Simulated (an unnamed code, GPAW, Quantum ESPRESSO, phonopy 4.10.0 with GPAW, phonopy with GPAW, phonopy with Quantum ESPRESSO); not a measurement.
# KZr (Pm-3m): converging finite-displacement phonons, part 2 of 3

Aim: how the phonons of KZr (Pm-3m) from displaced cells move with one setting, and at what cost.

Quantum ESPRESSO 7.5; DFT LDA, scalar-relativistic, plane waves, JTH PAW pseudopotentials (first level; the others are named where they enter).

So far, highest optical zone-centre mode (no LO-TO term) (cm⁻¹): step 5 (force constants by phonopy, Quantum ESPRESSO LDA (own cell)) 151; step 7 (from forces to phonons, shift 0.02 Å, LDA, phonopy 4.10.0 with GPAW) 151.

The structure was built from a prototype and need not be the compound's stable phase.

**9. Displaced cells, shift 0.001 Å**

Level of this step: DFT LDA, scalar-relativistic, plane waves, GPAW PAW setups (GPAW).

File forces.py:

```python
import os
import numpy as np
from ase.io import read, write
from gpaw import GPAW, PW, FermiDirac
from glob import glob
from ase.parallel import parprint, world

def calculator(label):
    return GPAW(mode=PW(500), xc='LDA', kpts={'size': (12, 12, 12), 'gamma': True}, occupations=FermiDirac(0.1),
                convergence={'forces': 1e-4, 'density': 1e-7}, maxiter=200, txt=label + '.txt')

forces = []
for name in sorted(glob('POSCAR-*')):
    atoms = read(name, format='vasp')
    atoms.calc = calculator(name.replace('POSCAR', 'disp'))
    forces.append(atoms.get_forces())
    parprint(name, 'energy', round(atoms.get_potential_energy(), 6), 'eV  largest force', round(float(abs(forces[-1]).max()), 5), 'eV/A', flush=True)
if world.rank == 0:
    np.save('forces.npy', np.array(forces))
```

File POSCAR:

```
K  Zr
 1.0000000000000000
     3.8907850999999987    0.0000000000000000    0.0000000000000000
     0.0000000000000000    3.8907850999999987    0.0000000000000000
     0.0000000000000000    0.0000000000000000    3.8907850999999987
 K   Zr 
   1   1
Direct
  0.0000000000000000  0.0000000000000000  0.0000000000000000
  0.5000000000000000  0.5000000000000000  0.5000000000000000
```

File displace.py:

```python
import phonopy
from phonopy.interface.calculator import read_crystal_structure, write_supercells_with_displacements

cell, info = read_crystal_structure('POSCAR', interface_mode='vasp')
ph = phonopy.Phonopy(cell, supercell_matrix=[1, 1, 1], primitive_matrix='P')
ph.generate_displacements(distance=0.001)
write_supercells_with_displacements('vasp', ph.supercell, ph.supercells_with_displacements)
ph.save('phonopy_disp.yaml')
print(len(ph.supercells_with_displacements), 'displaced supercells of', len(ph.supercell), 'atoms')
```

On the command line:

```bash
> python displace.py
> mpirun -n 2 gpaw python forces.py
```

The log of the run:

```text
POSCAR-001 energy -6.357473 eV  largest force 0.00229 eV/A
POSCAR-002 energy -6.357473 eV  largest force 0.00229 eV/A
```

The largest force component is 0.0023 eV/Å; forces this small want a tight SCF.

**10. From forces to phonons, shift 0.001 Å**

File phonons.py:

```python
import numpy as np
import phonopy

ph = phonopy.load('phonopy_disp.yaml', produce_fc=False, is_nac=False)
f = np.load('forces.npy')
ph.forces = f - f.mean(axis=1, keepdims=True)
ph.produce_force_constants()
ph.symmetrize_force_constants()
ph.run_qpoints([[0, 0, 0]])
print('THz', np.round(ph.qpoints.frequencies[0], 3))
ph.set_irreps([0, 0, 0], degeneracy_tolerance=0.05)
ph.show_irreps()
```

On the command line:

```bash
> python phonons.py
```

The log of the run:

```text
THz [-0.    -0.    -0.     4.521  4.521  4.521]

-------------------------------
  Irreducible representations
-------------------------------
q-point: [0. 0. 0.]
Point group: m-3m
Point group at q-point: m-3m

Original rotation matrices:

     1         2         3         4         5         6
 --------  --------  --------  --------  --------  --------
  1  0  0  -1  0  0   0 -1  0   0  1  0  -1  0  0   1  0  0
  0  1  0   0 -1  0   1  0  0  -1  0  0   0 -1  0   0  1  0
  0  0  1   0  0 -1   0  0  1   0  0 -1   0  0  1   0  0 -1

     7         8         9        10        11        12
 --------  --------  --------  --------  --------  --------
[...]
13        14        15        16        17        18
 --------  --------  --------  --------  --------  --------
[...]
37        38        39        40        41        42
[...]
43        44        45        46        47        48
[...]
Transformation matrix:

 1.000  0.000  0.000
 0.000  1.000  0.000
 0.000  0.000  1.000

[...]
C4        S4       C4^2       sgh       C2        sgd
[...]
C4^2       sgh       C2        sgd       C3        S6
[...]
C2        sgd       C3        S6        C4        S4
[...]
C3        S6        C2        sgd       C3        S6
[...]
C4        S4        C3        S6        C4        S4
[...]
C3        S6        C2        sgd       C3        S6
 --------  --------  --------  --------  --------  --------
[...]
C2        sgd       C3        S6        C4        S4
 --------  --------  --------  --------  --------  --------
[...]
0  0 -1   0  0  1   0  0 -1   0  0  1   0  0 -1   0  0  1
  0 -1  0   0  1  0  -1  0  0   1  0  0   0  1  0   0 -1  0

Character table:

  1 (  -0.000): T1u
    ( 3,   0.0) ( 3, 180.0) ( 1,   0.0) ( 1, 180.0) ( 1, 180.0) ( 1,   0.0)
    ( 1,   0.0) ( 1, 180.0) ( 1, 180.0) ( 1,   0.0) ( 1, 180.0) ( 1,   0.0)
    ( 1, 180.0) ( 1,   0.0) ( 1, 180.0) ( 1,   0.0) ( 0,   0.0) ( 0,   0.0)
[...]
4 (   4.521): T1u
[...]
( 0,   0.0) ( 0,   0.0) ( 1, 180.0) ( 1,   0.0) ( 0,   0.0) ( 0,   0.0)
    ( 1, 180.0) ( 1,   0.0) ( 0,   0.0) ( 0,   0.0) ( 1,   0.0) ( 1, 180.0)
```

The highest optical mode goes from 150.8 cm⁻¹ in the first run to 150.8 cm⁻¹ in the same cell.

**11. The two compared: Quantum ESPRESSO LDA JTH PAW 40 (own cell) and GPAW LDA 500, shift 0.001 A**

Modes are paired by rank here, not by symmetry.

Mode numbers are those of the first run; the acoustic modes at Γ are left out. Frequencies side by side, by row:

```tsv
q (reciprocal lattice)	mode	Quantum ESPRESSO LDA JTH PAW 40 (own cell) (cm⁻¹)	GPAW LDA 500, shift 0.001 A (cm⁻¹)
0 0 0	4	150.8	150.8
0 0 0	5	150.8	150.8
0 0 0	6	150.8	150.8
```

The largest difference on the solved modes is 0.03 cm⁻¹, 0.020 % of the first level's highest frequency.

**12. Forces on displaced atoms, shift 0.005 Å**

forces.py is that of step 9.

POSCAR is that of step 9.

displace.py, as its differences from that of step 9:

```diff
@@ -5,3 +5,3 @@
 ph = phonopy.Phonopy(cell, supercell_matrix=[1, 1, 1], primitive_matrix='P')
-ph.generate_displacements(distance=0.001)
+ph.generate_displacements(distance=0.005)
 write_supercells_with_displacements('vasp', ph.supercell, ph.supercells_with_displacements)
```

On the command line:

```bash
> python displace.py
> mpirun -n 2 gpaw python forces.py
```

The log of the run:

```text
POSCAR-001 energy -6.357446 eV  largest force 0.01145 eV/A
POSCAR-002 energy -6.357446 eV  largest force 0.01145 eV/A
```

The largest force component is 0.011 eV/Å.

**13. Force constants by phonopy, shift 0.005 Å**

phonons.py is that of step 10.

On the command line:

```bash
> python phonons.py
```

The log of the run:

```text
THz [0.    0.    0.    4.522 4.522 4.522]

-------------------------------
  Irreducible representations
-------------------------------
q-point: [0. 0. 0.]
Point group: m-3m
Point group at q-point: m-3m

Original rotation matrices:

     1         2         3         4         5         6
 --------  --------  --------  --------  --------  --------
  1  0  0  -1  0  0   0 -1  0   0  1  0  -1  0  0   1  0  0
  0  1  0   0 -1  0   1  0  0  -1  0  0   0 -1  0   0  1  0
  0  0  1   0  0 -1   0  0  1   0  0 -1   0  0  1   0  0 -1

     7         8         9        10        11        12
 --------  --------  --------  --------  --------  --------
[...]
13        14        15        16        17        18
 --------  --------  --------  --------  --------  --------
[...]
37        38        39        40        41        42
[...]
43        44        45        46        47        48
[...]
Transformation matrix:

 1.000  0.000  0.000
 0.000  1.000  0.000
 0.000  0.000  1.000

Rotation matrices after transformation matrix:

[...]
C4        S4       C4^2       sgh       C2        sgd
[...]
C4^2       sgh       C2        sgd       C3        S6
[...]
C2        sgd       C3        S6        C4        S4
[...]
C3        S6        C2        sgd       C3        S6
[...]
C4        S4        C3        S6        C4        S4
[...]
C3        S6        C2        sgd       C3        S6
 --------  --------  --------  --------  --------  --------
[...]
C2        sgd       C3        S6        C4        S4
 --------  --------  --------  --------  --------  --------
[...]
0  0 -1   0  0  1   0  0 -1   0  0  1   0  0 -1   0  0  1
  0 -1  0   0  1  0  -1  0  0   1  0  0   0  1  0   0 -1  0

Character table:

  1 (  -0.000): T1u
    ( 3,   0.0) ( 3, 180.0) ( 1,   0.0) ( 1, 180.0) ( 1, 180.0) ( 1,   0.0)
    ( 1,   0.0) ( 1, 180.0) ( 1, 180.0) ( 1,   0.0) ( 1, 180.0) ( 1,   0.0)
    ( 1, 180.0) ( 1,   0.0) ( 1, 180.0) ( 1,   0.0) ( 0,   0.0) ( 0,   0.0)
[...]
4 (   4.522): T1u
[...]
( 0,   0.0) ( 0,   0.0) ( 1, 180.0) ( 1,   0.0) ( 0,   0.0) ( 0,   0.0)
    ( 1, 180.0) ( 1,   0.0) ( 0,   0.0) ( 0,   0.0) ( 1,   0.0) ( 1, 180.0)
```

The highest optical mode goes from 150.8 cm⁻¹ in the first run to 150.8 cm⁻¹ in the same cell.

**14. The two compared: Quantum ESPRESSO LDA JTH PAW 40 (own cell) and GPAW LDA 500, shift 0.005 A**

Modes are paired by rank here, not by symmetry.

Mode numbers are those of the first run; the acoustic modes at Γ are left out. Frequencies side by side, by row:

```tsv
q (reciprocal lattice)	mode	Quantum ESPRESSO LDA JTH PAW 40 (own cell) (cm⁻¹)	GPAW LDA 500, shift 0.005 A (cm⁻¹)
0 0 0	4	150.8	150.8
0 0 0	5	150.8	150.8
0 0 0	6	150.8	150.8
```

The largest difference on the solved modes is 0.03 cm⁻¹, 0.020 % of the first level's highest frequency.

**15. Forces on displaced atoms, shift 0.05 Å**

forces.py is that of step 12.

POSCAR is that of step 12.

displace.py, as its differences from that of step 12:

```diff
@@ -5,3 +5,3 @@
 ph = phonopy.Phonopy(cell, supercell_matrix=[1, 1, 1], primitive_matrix='P')
-ph.generate_displacements(distance=0.005)
+ph.generate_displacements(distance=0.05)
 write_supercells_with_displacements('vasp', ph.supercell, ph.supercells_with_displacements)
```

On the command line:

```bash
> python displace.py
> mpirun -n 2 gpaw python forces.py
```

The log of the run:

```text
POSCAR-001 energy -6.354678 eV  largest force 0.11444 eV/A
POSCAR-002 energy -6.354678 eV  largest force 0.11444 eV/A
```

The largest force component is 0.11 eV/Å.

**16. Force constants by phonopy, shift 0.05 Å**

phonons.py is that of step 13.

On the command line:

```bash
> python phonons.py
```

The log of the run:

```text
THz [0.    0.    0.    4.521 4.521 4.521]

-------------------------------
  Irreducible representations
-------------------------------
q-point: [0. 0. 0.]
Point group: m-3m
Point group at q-point: m-3m

Original rotation matrices:

     1         2         3         4         5         6
 --------  --------  --------  --------  --------  --------
  1  0  0  -1  0  0   0 -1  0   0  1  0  -1  0  0   1  0  0
  0  1  0   0 -1  0   1  0  0  -1  0  0   0 -1  0   0  1  0
  0  0  1   0  0 -1   0  0  1   0  0 -1   0  0  1   0  0 -1

     7         8         9        10        11        12
 --------  --------  --------  --------  --------  --------
[...]
13        14        15        16        17        18
 --------  --------  --------  --------  --------  --------
[...]
37        38        39        40        41        42
[...]
43        44        45        46        47        48
[...]
Transformation matrix:

 1.000  0.000  0.000
 0.000  1.000  0.000
 0.000  0.000  1.000

Rotation matrices after transformation matrix:

[...]
C4        S4       C4^2       sgh       C2        sgd
[...]
C4^2       sgh       C2        sgd       C3        S6
[...]
C2        sgd       C3        S6        C4        S4
[...]
C3        S6        C2        sgd       C3        S6
[...]
C4        S4        C3        S6        C4        S4
[...]
C3        S6        C2        sgd       C3        S6
 --------  --------  --------  --------  --------  --------
[...]
C2        sgd       C3        S6        C4        S4
 --------  --------  --------  --------  --------  --------
[...]
0  0 -1   0  0  1   0  0 -1   0  0  1   0  0 -1   0  0  1
  0 -1  0   0  1  0  -1  0  0   1  0  0   0  1  0   0 -1  0

Character table:

  1 (   0.000): T1u
    ( 3,   0.0) ( 3, 180.0) ( 1,   0.0) ( 1, 180.0) ( 1, 180.0) ( 1,   0.0)
    ( 1,   0.0) ( 1, 180.0) ( 1, 180.0) ( 1,   0.0) ( 1, 180.0) ( 1,   0.0)
    ( 1, 180.0) ( 1,   0.0) ( 1, 180.0) ( 1,   0.0) ( 0,   0.0) ( 0,   0.0)
[...]
4 (   4.521): T1u
[...]
( 0,   0.0) ( 0,   0.0) ( 1, 180.0) ( 1,   0.0) ( 0,   0.0) ( 0,   0.0)
    ( 1, 180.0) ( 1,   0.0) ( 0,   0.0) ( 0,   0.0) ( 1,   0.0) ( 1, 180.0)
```

The highest optical mode goes from 150.8 cm⁻¹ in the first run to 150.8 cm⁻¹ in the same cell.

**17. The two compared: Quantum ESPRESSO LDA JTH PAW 40 (own cell) and GPAW LDA 500, shift 0.05 A**

Modes are paired by rank here, not by symmetry.

Worked out from the results:

* root-mean-square difference: 0.05 cm⁻¹
* largest difference: 0.05 cm⁻¹

Mode numbers are those of the first run; the acoustic modes at Γ are left out. Frequencies side by side, by row:

```tsv
q (reciprocal lattice)	mode	Quantum ESPRESSO LDA JTH PAW 40 (own cell) (cm⁻¹)	GPAW LDA 500, shift 0.05 A (cm⁻¹)
0 0 0	4	150.8	150.8
0 0 0	5	150.8	150.8
0 0 0	6	150.8	150.8
```

The largest difference on the solved modes is 0.05 cm⁻¹, 0.033 % of the first level's highest frequency.

**18. Forces on displaced atoms, shift 0.1 Å**

forces.py is that of step 15.

POSCAR is that of step 15.

displace.py, as its differences from that of step 15:

```diff
@@ -5,3 +5,3 @@
 ph = phonopy.Phonopy(cell, supercell_matrix=[1, 1, 1], primitive_matrix='P')
-ph.generate_displacements(distance=0.05)
+ph.generate_displacements(distance=0.1)
 write_supercells_with_displacements('vasp', ph.supercell, ph.supercells_with_displacements)
```

On the command line:

```bash
> python displace.py
> mpirun -n 2 gpaw python forces.py
```

The log of the run:

```text
POSCAR-001 energy -6.34629 eV  largest force 0.22864 eV/A
POSCAR-002 energy -6.34629 eV  largest force 0.22864 eV/A
```

The largest force component is 0.23 eV/Å.

**19. Force constants by phonopy, shift 0.1 Å**

phonons.py is that of step 16.

On the command line:

```bash
> python phonons.py
```

The log of the run:

```text
THz [0.    0.    0.    4.519 4.519 4.519]

-------------------------------
  Irreducible representations
-------------------------------
q-point: [0. 0. 0.]
Point group: m-3m
Point group at q-point: m-3m

Original rotation matrices:

     1         2         3         4         5         6
 --------  --------  --------  --------  --------  --------
  1  0  0  -1  0  0   0 -1  0   0  1  0  -1  0  0   1  0  0
  0  1  0   0 -1  0   1  0  0  -1  0  0   0 -1  0   0  1  0
  0  0  1   0  0 -1   0  0  1   0  0 -1   0  0  1   0  0 -1

     7         8         9        10        11        12
 --------  --------  --------  --------  --------  --------
[...]
13        14        15        16        17        18
 --------  --------  --------  --------  --------  --------
[...]
37        38        39        40        41        42
[...]
43        44        45        46        47        48
[...]
Transformation matrix:

 1.000  0.000  0.000
 0.000  1.000  0.000
 0.000  0.000  1.000

Rotation matrices after transformation matrix:

[...]
C4        S4       C4^2       sgh       C2        sgd
[...]
C4^2       sgh       C2        sgd       C3        S6
[...]
C2        sgd       C3        S6        C4        S4
[...]
C3        S6        C2        sgd       C3        S6
[...]
C4        S4        C3        S6        C4        S4
[...]
C3        S6        C2        sgd       C3        S6
 --------  --------  --------  --------  --------  --------
[...]
C2        sgd       C3        S6        C4        S4
 --------  --------  --------  --------  --------  --------
[...]
0  0 -1   0  0  1   0  0 -1   0  0  1   0  0 -1   0  0  1
  0 -1  0   0  1  0  -1  0  0   1  0  0   0  1  0   0 -1  0

Character table:

  1 (  -0.000): T1u
    ( 3,   0.0) ( 3, 180.0) ( 1,   0.0) ( 1, 180.0) ( 1, 180.0) ( 1,   0.0)
    ( 1,   0.0) ( 1, 180.0) ( 1, 180.0) ( 1,   0.0) ( 1, 180.0) ( 1,   0.0)
    ( 1, 180.0) ( 1,   0.0) ( 1, 180.0) ( 1,   0.0) ( 0,   0.0) ( 0,   0.0)
[...]
4 (   4.519): T1u
[...]
( 0,   0.0) ( 0,   0.0) ( 1, 180.0) ( 1,   0.0) ( 0,   0.0) ( 0,   0.0)
    ( 1, 180.0) ( 1,   0.0) ( 0,   0.0) ( 0,   0.0) ( 1,   0.0) ( 1, 180.0)
```

The highest optical mode goes from 150.8 cm⁻¹ in the first run to 150.7 cm⁻¹ in the same cell.

**20. Side by side: Quantum ESPRESSO LDA JTH PAW 40 (own cell) and GPAW LDA 500, shift 0.1 A**

Modes are paired by rank here, not by symmetry.

Worked out from the results:

* root-mean-square difference: 0.13 cm⁻¹
* largest difference: 0.13 cm⁻¹

Mode numbers are those of the first run; the acoustic modes at Γ are left out. Frequencies side by side, by row:

```tsv
q (reciprocal lattice)	mode	Quantum ESPRESSO LDA JTH PAW 40 (own cell) (cm⁻¹)	GPAW LDA 500, shift 0.1 A (cm⁻¹)
0 0 0	4	150.8	150.7
0 0 0	5	150.8	150.7
0 0 0	6	150.8	150.7
```

The largest difference on the solved modes is 0.13 cm⁻¹, 0.086 % of the first level's highest frequency.

(Part 2 of 3 ends here.)

[Host names and launcher messages were left out of these logs when they were recorded.]

[Logs are printed without paths, hosts, clocks, repeated set-up lines and the standing remarks that a program may print on its own settings, such as how far it seeks lower states.]

[Hosts, paths, dates, database ids (printed as entryN), source tags and the programs' standing remarks are cut or masked in the printed files.]
